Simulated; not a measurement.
# Metal on semiconductor: SiC/Be2C/NbN, part 4 of 5

Is SiC/Be2C/NbN a contact for electrons or for holes? The semiconductor is SiC zinc blende(111), undoped, with its far face capped by hydrogen, and the metal is NbN rock salt(111), with Be2C fluorite(111) between them (whole trilayers). After relaxation the nearest pair at the metal is N–Be at 1.71 Å, along the normal. The common net has a side of 3.097 Å, which strains the semiconductor by +0.0 %, the layer between by +1.1 % and the metal by -0.9 %, against typed lattice constants near PBE's. The first steps treat the bulk crystals alone.

PBE DFT, plane waves, PAW files (the session's first sound run).

So far. Step 4 (Relaxation): The largest force component on a free atom ends at 0.012 eV/Å. The work functions of the outer faces are 3.09 and 5.69 eV. Step 5 (T(E) from the semiconductor into the metal, atomic …): The semiconductor's channels close between -0.90 and +0.50 eV. In the worse lead the potential repeats within 77 meV, which the program flags as too much for a lead, so the metal lead, which has this step, is on the short side.

### Step 6. T(E) from the semiconductor into the metal, atomic planes in the barrier 9, gap between the electrodes 10.44 Å

Level of this step: PBE DFT, plane waves, PAW files; ballistic transmission by layer matching between semi-infinite leads.

System of this step: SiC/Be2C/NbN. The cell holds 38 atoms: 10 C, 7 Si, 6 Be, 7 N, 7 Nb and 1 H. Its edges and angles: a = 3.097 Å, b = 3.097 Å, c = 57.942 Å, α = 90.0°, β = 90.0°, γ = 120.0°. Regions: left electrode, 14 atoms (7 C and 7 Si); barrier, 9 atoms (6 Be and 3 C); right electrode, 14 atoms (7 N and 7 Nb). Vacuum lies along c.

A thicker layer between them.

Input file input.yaml:

```yaml
crystal:
  lattice:
    - [3.097, 0.0, 0.0]
    - [-1.5485, 2.6820806755, 0.0]
    - [0.0, 0.0, 57.9416566763]
  atoms:
    - { symbol: C, position: [0.66666667, 0.33333333, 0.1397957957] }
    - { symbol: Si, position: [0.0, 0.0, 0.1507052065] }
    - { symbol: C, position: [0.0, 0.0, 0.1834374963] }
    - { symbol: Si, position: [0.33333333, 0.66666667, 0.1943469071] }
    - { symbol: C, position: [0.33333333, 0.66666667, 0.2270791968] }
    - { symbol: Si, position: [0.66666667, 0.33333333, 0.2379886076] }
    - { symbol: C, position: [0.66666667, 0.33333333, 0.2707208974] }
    - { symbol: Si, position: [0.0, 0.0, 0.2816303082] }
    - { symbol: C, position: [0.0, 0.0, 0.314362598] }
    - { symbol: Si, position: [0.33333333, 0.66666667, 0.3252720088] }
    - { symbol: C, position: [0.33333333, 0.66666667, 0.3580042985] }
    - { symbol: Si, position: [0.66666667, 0.33333333, 0.3689137093] }
    - { symbol: C, position: [0.66666667, 0.33333333, 0.4017904239] }
    - { symbol: Si, position: [0.0, 0.0, 0.4125151886] }
    - { symbol: Be, position: [0.33333333, 0.66666667, 0.4534815227] }
    - { symbol: C, position: [0.66666667, 0.33333333, 0.4630189593] }
    - { symbol: Be, position: [0.0, 0.0, 0.4735427704] }
    - { symbol: Be, position: [0.66666667, 0.33333333, 0.4965616148] }
    - { symbol: C, position: [0.0, 0.0, 0.5061363682] }
    - { symbol: Be, position: [0.33333333, 0.66666667, 0.5181136091] }
    - { symbol: Be, position: [0.0, 0.0, 0.5409274644] }
    - { symbol: C, position: [0.33333333, 0.66666667, 0.5493735403] }
    - { symbol: Be, position: [0.66666667, 0.33333333, 0.5631033222] }
    - { symbol: "N", position: [0.66666667, 0.33333333, 0.5926979629] }
    - { symbol: Nb, position: [0.0, 0.0, 0.6114333836] }
    - { symbol: "N", position: [0.33333333, 0.66666667, 0.6342381243] }
    - { symbol: Nb, position: [0.66666667, 0.33333333, 0.6565063693] }
    - { symbol: "N", position: [0.0, 0.0, 0.6787746142] }
    - { symbol: Nb, position: [0.33333333, 0.66666667, 0.7010428591] }
    - { symbol: "N", position: [0.66666667, 0.33333333, 0.723311104] }
    - { symbol: Nb, position: [0.0, 0.0, 0.745579349] }
    - { symbol: "N", position: [0.33333333, 0.66666667, 0.7678475939] }
    - { symbol: Nb, position: [0.66666667, 0.33333333, 0.7901158388] }
    - { symbol: "N", position: [0.0, 0.0, 0.8123840837] }
    - { symbol: Nb, position: [0.33333333, 0.66666667, 0.8346523287] }
    - { symbol: "N", position: [0.66666667, 0.33333333, 0.8569205736] }
    - { symbol: Nb, position: [0.0, 0.0, 0.8791888185] }
    - { symbol: H, position: [0.66666667, 0.33333333, 0.1208111815] }
kpoints:
  mp_grid: { grid: [12, 12, 1] }
scf:
  occupations: { method: fermi_dirac, width: 0.1 }
  max_iter: 150
hamiltonian:
  xc: pbe
efield:
  axis: 3
  dipole_correction: true
output:
  transmission:
    kmesh: [18, 18]
    e_range: [-2.5, 2.5]
    de: 0.05
    leads: [[5, 7], [30, 32]]
  dos: { projected: true, e_range: [-6, 5], de: 0.05 }
  write_potential: true
  write_density: true
  volumetric_format: npy
```

Launch:

```bash
> dft run input.yaml --threads 4 --pin off --max-ram 16384MiB --backend cpu --events-out ev --progress --plain --runs-dir out
```

Numbers of over 12 decimals in the logs are rounded to 6 here.

Log:

```text
[...]
Crystal: 38 atoms, lattice volume = 481.287 Å³
Basis set: ecut = 420 eV, 9361 PW (Γ)
Bands: 142, of which v1, the nominal top of the filled ones, is band 104 counted from 1 (103 counted from 0)
Symmetry: 6 space group operations
[...]
k-points: 19 of 144 (time reversal used)
[...]
SCF iter   1: F=—  HF=-42101.149130 eV  |F-HF|=—  |Δ(HF+E_count)|=         —  Δρ=7.50e-3  dr2=1.97e1  ethr=1.77e-3  p=-0.165 e·Å  D=-6.19e-2 V/Å  ΔV_dip=3.59 eV  dr2_dipole=1.98e1  V_vac-E_F(+/−)=5.07/1.52 eV  ⟨swp⟩=8.4  Hψ=14391  notcnv=0  defer=86
[...]
SCF iter  14: F=-42100.873359 eV  HF=-42100.873359 eV  |F-HF|=2.50e-8  |Δ(HF+E_count)|=   4.74e-9  Δρ=1.86e-6  dr2=4.27e-8  ethr=4.83e-11  p=-0.069 e·Å  D=-2.60e-2 V/Å  ΔV_dip=1.51 eV  dr2_dipole=1.74e-10  V_vac-E_F(+/−)=4.81/3.32 eV  ⟨swp⟩=20.1  Hψ=10457  notcnv=0
[...]
SCF 1 converged in 14 iterations: F = -42100.873359 eV  dr2 = 4.27e-8
[...]
transmission: 196 of 1924 steps passed
transmission: 388 of 1924 steps passed
[...]
transmission: 1924 of 1924 steps passed
[...]
SCF converged after 14 iterations
Free energy (F): -42100.873359 eV
[...]
Internal energy: -42100.541818 eV  (E = F + TS)
E sigma→0 (E₀):  -42100.707588 eV
Entropy (-TS):   -0.331541 eV (-8.725 meV/atom)
Fermi energy:    9.531808 eV
Dipole field:    D = -0.025989 V/Å  (p = -0.069124 e·Å, saw-weighted, corrected)
Work function:   Φ+ = 4.8079 eV (in doubt: plateau slope 1.2e-1 eV/Å)   Φ− = 3.3198 eV
[...]
--- Band table (eV; the first three rows and the last of 19) ---
  k-point 0: bands = [... 100 lower, 8.8077, 8.9309, 9.3634, 9.4173, 9.4173, 9.4225, 9.4225, 9.7636, ... 34 higher]
  k-point 1: bands = [... 100 lower, 8.9961, 9.0135, 9.0864, 9.1868, 9.3678, 9.5086, 9.5573, 9.6638, ... 34 higher]
  k-point 2: bands = [... 100 lower, 8.8912, 8.9267, 9.1255, 9.3268, 9.4410, 9.5482, 9.5492, 9.8456, ... 34 higher]
  k-point 18: bands = [... 100 lower, 9.1842, 9.3828, 9.5043, 9.5651, 9.8295, 10.1511, 10.2398, 10.2843, ... 34 higher]
--- Transmission ---
  basis      : 73 plane waves across, 52 finite elements along
  points     : 37, standing for a mesh of 18 x 18
[...]
channels       : 0.000000e0 a spin
[...]
slowest decay  : 0.1757 /Å at (0.5000, 0.0000)
[...]
channels       : 1.691358e0 a spin
[...]
slowest decay  : 0.0097 /Å at (0.2778, 0.1667)
  junction   : crystal 0 to crystal 1, 16.95 to 43.07 Å
    transmission   : 0.000000e0 a spin
[...]
```

Elapsed: 1.9 min, on 4 threads of Intel Xeon Platinum 8375C at 2.90GHz (Ice Lake), shared host; peak memory 2.6 GiB; 7.3 min of CPU time.

Numbers from this step:

| Property | Result |
| --- | --- |
| free energy | -42100.8734 eV |
| Fermi energy | 9.532 eV |
| potential step in the upper lead | 76.7 meV |

One spin. The transmission, zone mean by energy, zero at the Fermi level:

| energy (eV) | transmission, zone mean |
| --- | --- |
| -2.400 | 0.158 |
| -2.200 | 0.248 |
| -2.100 | 0.269 |
| -2.000 | 0.236 |
| -1.800 | 0.0753 |
| -1.600 | 0.0264 |
| -1.500 | 0.0516 |
| -1.400 | 0.0282 |
| -1.200 | 0.0303 |
| -1.000 | 0.0112 |
| -0.800 | 0 |
| -0.600 | 0 |
| -0.400 | 0 |
| -0.200 | 0 |
| 0.000 | 0 |
| 0.200 | 0 |
| 0.400 | 0 |
| 0.600 | 1.4e-5 |
| 0.800 | 1.0e-4 |
| 1.000 | 1.9e-4 |
| 1.200 | 2.4e-4 |
| 1.400 | 7.2e-5 |
| 1.600 | 1.3e-4 |
| 1.800 | 3.7e-4 |
| 2.000 | 5.8e-4 |
| 2.200 | 9.1e-4 |
| 2.400 | 0.00137 |

One spin. Open channels, zone mean against energy, zero at the Fermi level:

| energy (eV) | lower lead | upper lead |
| --- | --- | --- |
| -2.400 | 1.50 | 0.75 |
| -2.200 | 1.35 | 0.824 |
| -2.000 | 1.17 | 0.975 |
| -1.800 | 0.898 | 1.07 |
| -1.600 | 0.620 | 1.11 |
| -1.400 | 0.435 | 1.20 |
| -1.200 | 0.287 | 1.31 |
| -1.000 | 0.120 | 1.46 |
| -0.800 | 0 | 1.5 |
| -0.600 | 0 | 1.57 |
| -0.400 | 0 | 1.74 |
| -0.200 | 0 | 1.78 |
| 0.000 | 0 | 1.69 |
| 0.200 | 0 | 1.80 |
| 0.400 | 0 | 1.93 |
| 0.600 | 0.0278 | 2.04 |
| 0.800 | 0.0648 | 2.17 |
| 1.000 | 0.120 | 2.30 |
| 1.200 | 0.139 | 2.45 |
| 1.400 | 0.176 | 2.47 |
| 1.600 | 0.306 | 2.19 |
| 1.800 | 0.343 | 2.27 |
| 2.000 | 0.361 | 2.12 |
| 2.200 | 0.472 | 1.74 |
| 2.400 | 0.528 | 1.53 |

Projected DOS an atom over height of the atomic layer and energy from the Fermi level. Layers: H C Si C Si C Si C Si C Si C Si C Si Be C Be Be C Be Be C Be N Nb N Nb N Nb N Nb N Nb N Nb N Nb; projections on atoms miss part of the total, and the computed bands can run out at the top of the range; a column is the mean of 3 neighbouring layers, the last of those left over.

Values in states/eV, 22 rows by 13 columns, each cell a mean:
```
0.27 0.27 0.36 0.29 0.30 0.04 0.03 0.02 0.53 0.52 0.44 0.54 0.49
0.26 0.29 0.30 0.24 0.28 0.03 0.01 0.01 0.36 0.68 0.59 0.67 0.69
0.21 0.25 0.36 0.28 0.26 0.03 0.02 0.01 0.23 0.64 0.41 0.54 0.64
0.16 0.13 0.14 0.13 0.19 0.03 0.01 0.00 0.15 0.46 0.37 0.45 0.56
0.12 0.16 0.19 0.15 0.25 0.04 0.00 0.00 0.47 0.93 0.55 0.69 0.59
0.03 0.07 0.06 0.06 0.17 0.03 0.00 0.00 0.82 1.18 0.75 1.18 1.06
0.03 0.08 0.09 0.08 0.13 0.03 0.01 0.01 0.71 1.32 0.88 1.47 1.14
0.01 0.03 0.05 0.04 0.11 0.05 0.03 0.02 0.61 1.14 0.63 1.12 1.15
0.00 0.01 0.02 0.02 0.10 0.05 0.03 0.04 0.52 0.70 0.50 0.84 0.72
0.00 0.00 0.00 0.01 0.15 0.06 0.06 0.11 0.41 0.59 0.38 0.66 0.59
0.00 0.00 0.00 0.04 0.43 0.15 0.12 0.22 0.32 0.51 0.36 0.48 0.96
0.04 0.03 0.01 0.03 0.14 0.15 0.21 0.37 0.22 0.46 0.30 0.41 1.01
0.14 0.19 0.13 0.18 0.06 0.22 0.27 0.40 0.18 0.43 0.26 0.37 0.67
0.23 0.41 0.30 0.40 0.18 0.38 0.20 0.32 0.14 0.30 0.23 0.34 0.43
0.31 0.62 0.43 0.57 0.31 0.42 0.23 0.39 0.19 0.21 0.17 0.25 0.25
0.34 0.63 0.41 0.65 0.37 0.28 0.24 0.23 0.42 0.19 0.16 0.23 0.18
0.35 0.63 0.47 0.61 0.45 0.25 0.33 0.25 0.83 0.15 0.11 0.15 0.09
0.31 0.63 0.49 0.59 0.48 0.31 0.38 0.29 0.53 0.10 0.08 0.06 0.03
0.32 0.56 0.45 0.55 0.45 0.24 0.30 0.18 0.58 0.15 0.24 0.13 0.09
0.32 0.42 0.34 0.42 0.40 0.23 0.28 0.19 0.45 0.32 0.40 0.33 0.34
0.35 0.32 0.32 0.38 0.36 0.26 0.27 0.23 0.73 0.54 0.59 0.51 0.71
0.41 0.35 0.33 0.40 0.32 0.25 0.26 0.22 1.13 1.18 1.52 1.05 1.27
```
Columns: height of the atomic layer (Å) from 7.94 to 50.3 (not evenly spaced); rows upwards: energy from the Fermi level (eV) from -6 to 5.

The semiconductor's channels close between -0.90 and +0.50 eV. In the worse lead the potential repeats within 77 meV, which the program flags as too much for a lead, so the metal lead, which has this step, is on the short side. At one or more of this run's solves the program warned of density in the dipole ramp over its bound, where dipole, forces and levels can be off.

### Step 7. T(E) from the semiconductor into the metal, atomic planes in the barrier 12, gap between the electrodes 13.01 Å

System of this step: SiC/Be2C/NbN. The cell holds 41 atoms: 11 C, 7 Si, 8 Be, 7 N, 7 Nb and 1 H. Cell: a = 3.097 Å, b = 3.097 Å, c = 60.512 Å, α = 90.0°, β = 90.0°, γ = 120.0°. Regions: left electrode, 14 atoms (7 C and 7 Si); barrier, 12 atoms (8 Be and 4 C); right electrode, 14 atoms (7 N and 7 Nb). Vacuum lies along c.

A thicker layer between them.

Input file input.yaml:

```yaml
crystal:
  lattice:
    - [3.097, 0.0, 0.0]
    - [-1.5485, 2.6820806755, 0.0]
    - [0.0, 0.0, 60.5122875036]
  atoms:
    - { symbol: C, position: [0.66666667, 0.33333333, 0.1338571112] }
    - { symbol: Si, position: [0.0, 0.0, 0.1443030779] }
    - { symbol: C, position: [0.0, 0.0, 0.1756448627] }
    - { symbol: Si, position: [0.33333333, 0.66666667, 0.1860908293] }
    - { symbol: C, position: [0.33333333, 0.66666667, 0.2174326142] }
    - { symbol: Si, position: [0.66666667, 0.33333333, 0.2278785808] }
    - { symbol: C, position: [0.66666667, 0.33333333, 0.2592203656] }
    - { symbol: Si, position: [0.0, 0.0, 0.2696663323] }
    - { symbol: C, position: [0.0, 0.0, 0.3010081171] }
    - { symbol: Si, position: [0.33333333, 0.66666667, 0.3114540837] }
    - { symbol: C, position: [0.33333333, 0.66666667, 0.3427958686] }
    - { symbol: Si, position: [0.66666667, 0.33333333, 0.3532418352] }
    - { symbol: C, position: [0.66666667, 0.33333333, 0.3847219095] }
    - { symbol: Si, position: [0.0, 0.0, 0.394991074] }
    - { symbol: Be, position: [0.33333333, 0.66666667, 0.4342171116] }
    - { symbol: C, position: [0.66666667, 0.33333333, 0.443349387] }
    - { symbol: Be, position: [0.0, 0.0, 0.4534261347] }
    - { symbol: Be, position: [0.66666667, 0.33333333, 0.4754671124] }
    - { symbol: C, position: [0.0, 0.0, 0.4846351194] }
    - { symbol: Be, position: [0.33333333, 0.66666667, 0.4961035535] }
    - { symbol: Be, position: [0.0, 0.0, 0.5179482502] }
    - { symbol: C, position: [0.33333333, 0.66666667, 0.5271162572] }
    - { symbol: Be, position: [0.66666667, 0.33333333, 0.5385846913] }
    - { symbol: Be, position: [0.33333333, 0.66666667, 0.5604293881] }
    - { symbol: C, position: [0.66666667, 0.33333333, 0.5685166651] }
    - { symbol: Be, position: [0.0, 0.0, 0.5816631902] }
    - { symbol: "N", position: [0.0, 0.0, 0.6100006169] }
    - { symbol: Nb, position: [0.33333333, 0.66666667, 0.6279401356] }
    - { symbol: "N", position: [0.66666667, 0.33333333, 0.649776105] }
    - { symbol: Nb, position: [0.0, 0.0, 0.6710983695] }
    - { symbol: "N", position: [0.33333333, 0.66666667, 0.6924206341] }
    - { symbol: Nb, position: [0.66666667, 0.33333333, 0.7137428986] }
    - { symbol: "N", position: [0.0, 0.0, 0.7350651632] }
    - { symbol: Nb, position: [0.33333333, 0.66666667, 0.7563874277] }
    - { symbol: "N", position: [0.66666667, 0.33333333, 0.7777096923] }
    - { symbol: Nb, position: [0.0, 0.0, 0.7990319568] }
    - { symbol: "N", position: [0.33333333, 0.66666667, 0.8203542213] }
    - { symbol: Nb, position: [0.66666667, 0.33333333, 0.8416764859] }
    - { symbol: "N", position: [0.0, 0.0, 0.8629987504] }
    - { symbol: Nb, position: [0.33333333, 0.66666667, 0.884321015] }
    - { symbol: H, position: [0.66666667, 0.33333333, 0.115678985] }
kpoints:
  mp_grid: { grid: [12, 12, 1] }
scf:
  occupations: { method: fermi_dirac, width: 0.1 }
  max_iter: 150
hamiltonian:
  xc: pbe
efield:
  axis: 3
  dipole_correction: true
output:
  transmission:
    kmesh: [18, 18]
    e_range: [-2.5, 2.5]
    de: 0.05
    leads: [[5, 7], [33, 35]]
  dos: { projected: true, e_range: [-6, 5], de: 0.05 }
  write_potential: true
  write_density: true
  volumetric_format: npy
```

Log:

```text
[...]
Crystal: 41 atoms, lattice volume = 502.639 Å³
Basis set: ecut = 420 eV, 9791 PW (Γ)
Bands: 149, of which v1, the nominal top of the filled ones, is band 108 counted from 1 (107 counted from 0)
Symmetry: 6 space group operations
[...]
k-points: 19 of 144 (time reversal used)
[...]
points     : 37, standing for a mesh of 18 x 18
[...]
channels       : 0.000000e0 a spin
[...]
slowest decay  : 0.1720 /Å at (0.5000, 0.0000)
[...]
channels       : 1.691358e0 a spin
[...]
slowest decay  : 0.0098 /Å at (0.2778, 0.1667)
  junction   : crystal 0 to crystal 1, 16.95 to 45.64 Å
    transmission   : 0.000000e0 a spin
[...]
[key lines of the parts left out:]
SCF converged after 14 iterations
Free energy (F): -42537.988028 eV
Fermi energy:    9.506982 eV
Dipole field:    D = -0.025284 V/Å  (p = -0.070234 e·Å, saw-weighted, corrected)
Work function:   Φ+ = 4.7884 eV (in doubt: plateau slope 2.4e-1 eV/Å)   Φ− = 3.2942 eV
```

Wall time 2.2 min (4 threads); peak memory 2.8 GiB.

One spin. The transmission, zone mean by energy, zero at the Fermi level:

| energy (eV) | transmission, zone mean |
| --- | --- |
| -2.400 | 0.0451 |
| -2.200 | 0.0910 |
| -2.000 | 0.0898 |
| -1.800 | 0.144 |
| -1.750 | 0.189 |
| -1.600 | 0.149 |
| -1.400 | 0.0787 |
| -1.200 | 0.0345 |
| -1.000 | 0.00273 |
| -0.800 | 0 |
| -0.600 | 0 |
| -0.400 | 0 |
| -0.200 | 0 |
| 0.000 | 0 |
| 0.200 | 0 |
| 0.400 | 0 |
| 0.600 | 6.0e-6 |
| 0.800 | 2.5e-5 |
| 1.000 | 5.0e-5 |
| 1.200 | 7.5e-5 |
| 1.400 | 2.1e-5 |
| 1.600 | 3.7e-5 |
| 1.800 | 1.4e-4 |
| 2.000 | 2.5e-4 |
| 2.200 | 4.1e-4 |
| 2.400 | 6.8e-4 |

The semiconductor's channels close between -0.95 and +0.50 eV. In the worse lead the potential repeats within 77 meV, which the program flags as too much for a lead, so the metal lead, which has this step, is on the short side. At one or more of this run's solves the program warned of density in the dipole ramp over its bound, where dipole, forces and levels can be off.

### Step 8. Comparing the runs

Times are for 4 threads of Intel Xeon Platinum 8375C at 2.90GHz (Ice Lake), shared host. The runs compared:

| no. | gap between the electrodes (Å) | potential step in the lower lead (meV) | time | memory (GiB) |
| --- | --- | --- | --- | --- |
| 1 | 7.87 | 14.7 | 1.7 min | 2.4 |
| 2 | 10.44 | 14.7 | 1.9 min | 2.6 |
| 3 | 13.01 | 15.5 | 2.2 min | 2.8 |

The runs together. The transmission, zone mean by energy, zero at the Fermi level:

| energy (eV) | 7.87 | 10.44 | 13.01 |
| --- | --- | --- | --- |
| -2.50 | 0.144 | 0.121 | 0.0730 |
| -2.35 | 0.0734 | 0.177 | 0.0595 |
| -2.25 | 0.0589 | 0.237 | 0.0549 |
| -2.10 | 0.0698 | 0.269 | 0.0776 |
| -1.95 | 0.0314 | 0.201 | 0.0806 |
| -1.80 | 0.0385 | 0.0753 | 0.144 |
| -1.70 | 0.0705 | 0.0534 | 0.177 |
| -1.55 | 0.0822 | 0.0345 | 0.114 |
| -1.40 | 0.0383 | 0.0282 | 0.0787 |
| -1.30 | 0.0390 | 0.0170 | 0.0221 |
| -1.15 | 0.0540 | 0.0383 | 0.0146 |
| -1.00 | 0.0444 | 0.0112 | 0.00273 |
| -0.90 | 0.00720 | 1.6e-4 | 0 |
| -0.75 | 0 | 0 | 0 |
| -0.60 | 0 | 0 | 0 |
| -0.45 | 0 | 0 | 0 |
| -0.35 | 0 | 0 | 0 |
| -0.20 | 0 | 0 | 0 |
| -0.05 | 0 | 0 | 0 |
| 0.00 | 0 | 0 | 0 |
| 0.05 | 0 | 0 | 0 |
| 0.20 | 0 | 0 | 0 |
| 0.35 | 0 | 0 | 0 |
| 0.45 | 0 | 0 | 0 |
| 0.60 | 6.4e-5 | 1.4e-5 | 6.0e-6 |
| 0.75 | 2.4e-4 | 8.4e-5 | 2.0e-5 |
| 0.90 | 3.9e-4 | 1.3e-4 | 3.3e-5 |
| 1.00 | 5.1e-4 | 1.9e-4 | 5.0e-5 |
| 1.15 | 6.1e-4 | 2.4e-4 | 7.0e-5 |
| 1.30 | 4.2e-4 | 1.5e-4 | 4.5e-5 |
| 1.40 | 2.2e-4 | 7.2e-5 | 2.1e-5 |
| 1.55 | 3.9e-4 | 1.1e-4 | 3.4e-5 |
| 1.70 | 6.2e-4 | 1.8e-4 | 5.1e-5 |
| 1.80 | 1.0e-3 | 3.7e-4 | 1.4e-4 |
| 1.95 | 0.00130 | 4.7e-4 | 1.7e-4 |
| 2.10 | 0.00187 | 7.2e-4 | 3.1e-4 |
| 2.25 | 0.00296 | 0.00104 | 4.8e-4 |
| 2.35 | 0.00376 | 0.00121 | 6.4e-4 |
| 2.50 | 0.00608 | 0.00197 | 8.5e-4 |

(Continued in part 5 of 5.)

[Logs are printed without paths, hosts, clocks, repeated set-up lines and the standing remarks that a program may print on its own settings, such as how far it seeks lower states.]

[Hosts, paths, dates, database ids (printed as entryN), source tags and the programs' standing remarks are cut or masked in the printed files.]
